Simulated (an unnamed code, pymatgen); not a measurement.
**Powder patterns of CrSeS with pymatgen**

Wanted: positions, intensities and indices of the lines of CrSeS. The structure is made up (other elements in a known structure type) and was relaxed with DFT (PBE) in that symmetry; it need not be stable.

Library: pymatgen 2026.9.24; kinematic powder X-ray diffraction, neutral independent atoms without anomalous dispersion, Lorentz-polarisation factor of an unpolarised beam without monochromator. For the neutron runs: kinematic powder neutron diffraction, constant wavelength, bound coherent scattering lengths of natural elements, Lorentz factor 1/(sin² θ cos θ), nuclear scattering alone.

## Run 1: Cu Kα1 X-rays, λ = 1.54056 Å

Contents of run.py:

```python
from pymatgen.analysis.diffraction.xrd import XRDCalculator
from pymatgen.core import Lattice, Structure

s = Structure.from_spacegroup(
    "R3m", Lattice.hexagonal(3.12725, 21.68157),
    ["Se", "Cr", "S"],
    [[0, 0, 0.26251],
     [0, 0, 0.00367],
     [1/3, 2/3, 0.06942]], tol=1e-3)
print(s.composition.formula, "|", len(s), "sites | density %.3f g/cm^3" % s.density)
calc = XRDCalculator(wavelength="CuKa1")
pat = calc.get_pattern(s, two_theta_range=(0, 60))
print("2theta      d       I   hkl x multiplicity")
for tt, d, i, hkls in zip(pat.x, pat.d_hkls, pat.y, pat.hkls):
    if i >= 1:
        print("%7.3f %7.4f %7.2f  " % (tt, d, i) + " ".join("(" + " ".join(map(str, h["hkl"])) + ")x%d" % h["multiplicity"] for h in hkls))
```

```console
$ python run.py
```

```text
Cr3 Se3 S3 | 9 sites | density 4.422 g/cm^3
2theta      d       I   hkl x multiplicity
 12.237  7.2272  100.00  (0 0 0 3)x2
 24.615  3.6136    5.38  (0 0 0 6)x2
 33.312  2.6874   32.72  (1 0 -1 1)x12
 34.094  2.6275    5.52  (1 0 -1 2)x12
 37.077  2.4227   25.66  (1 0 -1 4)x12
 37.295  2.4091    2.19  (0 0 0 9)x2
 39.185  2.2971   19.69  (1 0 -1 5)x12
 44.396  2.0388   26.85  (1 0 -1 7)x12
 47.417  1.9157   25.66  (1 0 -1 8)x12
 50.469  1.8068    4.83  (0 0 0 12)x2
 54.142  1.6926    1.63  (1 0 -1 10)x12
 57.807  1.5937    4.63  (1 0 -1 11)x12
 59.026  1.5636   15.28  (2 -1 -1 0)x6
```

It took 1.5 s on 4 threads of Arm Neoverse V1, with other jobs on the host, peak memory 0.2 GiB.

13 lines are printed; the strongest is 003 at 12.24° (d = 7.227 Å).

## Run 2: neutrons of λ = 1.909 Å

File sample.cif:

```cif
data_sample
_cell_length_a 3.12725
_cell_length_b 3.12725
_cell_length_c 21.68157
_cell_angle_alpha 90.0000
_cell_angle_beta 90.0000
_cell_angle_gamma 120.0000
_space_group_name_H-M_alt 'R3m'
_space_group_IT_number 160
loop_
_space_group_symop_operation_xyz
  'x,y,z'
  '-y,x-y,z'
  '-x+y,-x,z'
  '-y,-x,z'
  '-x+y,y,z'
  'x,x-y,z'
  'x+666667/1000000,y+333333/1000000,z+333333/1000000'
  '-y+666667/1000000,x-y+333333/1000000,z+333333/1000000'
  '-x+y+666667/1000000,-x+333333/1000000,z+333333/1000000'
  '-y+666667/1000000,-x+333333/1000000,z+333333/1000000'
  '-x+y+666667/1000000,y+333333/1000000,z+333333/1000000'
  'x+666667/1000000,x-y+333333/1000000,z+333333/1000000'
  'x+333333/1000000,y+666667/1000000,z+666667/1000000'
  '-y+333333/1000000,x-y+666667/1000000,z+666667/1000000'
  '-x+y+333333/1000000,-x+666667/1000000,z+666667/1000000'
  '-y+333333/1000000,-x+666667/1000000,z+666667/1000000'
  '-x+y+333333/1000000,y+666667/1000000,z+666667/1000000'
  'x+333333/1000000,x-y+666667/1000000,z+666667/1000000'
loop_
_atom_site_label
_atom_site_type_symbol
_atom_site_fract_x
_atom_site_fract_y
_atom_site_fract_z
_atom_site_occupancy
  Se1 Se 0.000000 0.000000 0.26251 1
  Cr1 Cr 0.000000 0.000000 0.00367 1
  S1 S 0.333333 0.666667 0.06942 1
```

run.py:

```python
from pymatgen.analysis.diffraction.neutron import NDCalculator
from pymatgen.core import Structure

s = Structure.from_file("sample.cif")
print(s.composition.formula, "|", len(s), "sites | density %.3f g/cm^3" % s.density)
calc = NDCalculator(wavelength=1.909)
pat = calc.get_pattern(s, two_theta_range=(10, 95))
rows = sorted(zip(pat.y, pat.x, pat.d_hkls, pat.hkls), key=lambda r: -r[0])[:25]
print("the strongest lines\n     I   2theta       d  hkl")
for i, tt, d, hkls in rows:
    print("%6.1f %8.3f %7.4f  " % (i, tt, d) + " ".join("(" + " ".join(map(str, h["hkl"])) + ")x%d" % h["multiplicity"] for h in hkls))
```

```console
$ python run.py
```

```text
Cr3 Se3 S3 | 9 sites | density 4.422 g/cm^3
the strongest lines
     I   2theta       d  hkl
 100.0   15.179  7.2272  (0 0 0 3)x2
  69.6   59.768  1.9157  (1 0 -1 8)x12
  68.8   55.830  2.0388  (1 0 -1 7)x12
  67.3   41.609  2.6874  (1 0 -1 1)x12
  59.9   75.243  1.5636  (2 -1 -1 0)x6
  48.8   46.405  2.4227  (1 0 -1 4)x12
  40.9   49.105  2.2971  (1 0 -1 5)x12
  34.1   77.300  1.5283  (2 -1 -1 3)x12
  22.5   89.861  1.3515  (2 0 -2 1)x12
  19.7   83.386  1.4350  (2 -1 -1 6)x12
  19.2   93.194  1.3138  (2 0 -2 4)x12
  18.8   84.462  1.4201  (1 0 -1 13)x12
  17.2   73.587  1.5937  (1 0 -1 11)x12
  17.1   42.602  2.6275  (1 0 -1 2)x12
  16.9   93.396  1.3116  (2 -1 -1 9)x12
  16.7   90.467  1.3444  (1 0 -1 14)x12
  16.1   30.632  3.6136  (0 0 0 6)x2
  15.9   82.654  1.4454  (0 0 0 15)x2
  13.9   63.779  1.8068  (0 0 0 12)x2
   7.1   46.683  2.4091  (0 0 0 9)x2
   6.2   68.656  1.6926  (1 0 -1 10)x12
   5.9   90.527  1.3437  (2 0 -2 2)x12
```

Time and hardware: 1.4 s on 4 threads of Arm Neoverse V1 (shared host), peak memory 0.2 GiB.

22 lines are printed; the strongest is 003 at 15.18° (d = 7.227 Å).

## Run 3

File run.py:

```python
from pymatgen.analysis.diffraction.xrd import XRDCalculator
from pymatgen.core import Structure

s = Structure.from_file("sample.cif")
print(s.composition.formula, "|", len(s), "sites | density %.3f g/cm^3" % s.density)
calc = XRDCalculator(wavelength="CuKa", debye_waller_factors={"Se": -2.0, "Cr": -2.0, "S": -2.0})
pat = calc.get_pattern(s, two_theta_range=(10, 75))
print("2theta      d       I   hkl x multiplicity")
for tt, d, i, hkls in zip(pat.x, pat.d_hkls, pat.y, pat.hkls):
    if i >= 1:
        print("%7.3f %7.4f %7.2f  " % (tt, d, i) + " ".join("(" + " ".join(map(str, h["hkl"])) + ")x%d" % h["multiplicity"] for h in hkls))
```

```console
$ python run.py
```

```text
Cr3 Se3 S3 | 9 sites | density 4.422 g/cm^3
2theta      d       I   hkl x multiplicity
 12.247  7.2272  100.00  (0 0 0 3)x2
 24.636  3.6136    5.69  (0 0 0 6)x2
 33.341  2.6874   36.86  (1 0 -1 1)x12
 34.123  2.6275    6.26  (1 0 -1 2)x12
 37.109  2.4227   29.85  (1 0 -1 4)x12
 37.327  2.4091    2.56  (0 0 0 9)x2
 39.219  2.2971   23.34  (1 0 -1 5)x12
 44.435  2.0388   33.50  (1 0 -1 7)x12
 47.459  1.9157   33.04  (1 0 -1 8)x12
 50.514  1.8068    6.44  (0 0 0 12)x2
 54.190  1.6926    2.27  (1 0 -1 10)x12
 57.860  1.5937    6.73  (1 0 -1 11)x12
 59.080  1.5636   22.56  (2 -1 -1 0)x6
 60.589  1.5283   12.92  (2 -1 -1 3)x12
 64.464  1.4454    5.39  (0 0 0 15)x2
 64.988  1.4350    3.55  (2 -1 -1 6)x12
 65.756  1.4201    5.38  (1 0 -1 13)x12
 69.558  1.3515    6.09  (2 0 -2 1)x12
 69.980  1.3444    3.82  (1 0 -1 14)x12
 70.022  1.3437    1.14  (2 0 -2 2)x12
 71.861  1.3138    5.91  (2 0 -2 4)x12
 72.000  1.3116    3.51  (2 -1 -1 9)x12
 73.228  1.2926    5.04  (2 0 -2 5)x12
```

It took 1.5 s on 4 threads of Arm Neoverse V1, on a shared host, peak memory 0.2 GiB.

What went wrong?

The fault: negative Debye-Waller factor. A negative B lifts high-angle lines and has no physical meaning; in a refinement it flags absorption or a wrong atom type. This output isn't the pattern of the compound under the conditions meant.

**Reading.** The cell of run 1 is trigonal, R3m. All indices obey -h+k+l=3n, so the lattice is rhombohedrally centred (R). The space group sets no further condition on zones or rows. Absences alone leave R3, R-3, R32, R3m and R-3m; intensities must choose among them. pymatgen writes hexagonal indices with four numbers and prints one member of each family of equal d, which need not be the member that the centring allows; its multiplicities count absent members too.

[Logs are printed without paths, hosts, clocks, repeated set-up lines and the standing remarks that a program may print on its own settings, such as how far it seeks lower states.]

[A formula made up here can match a known compound.]
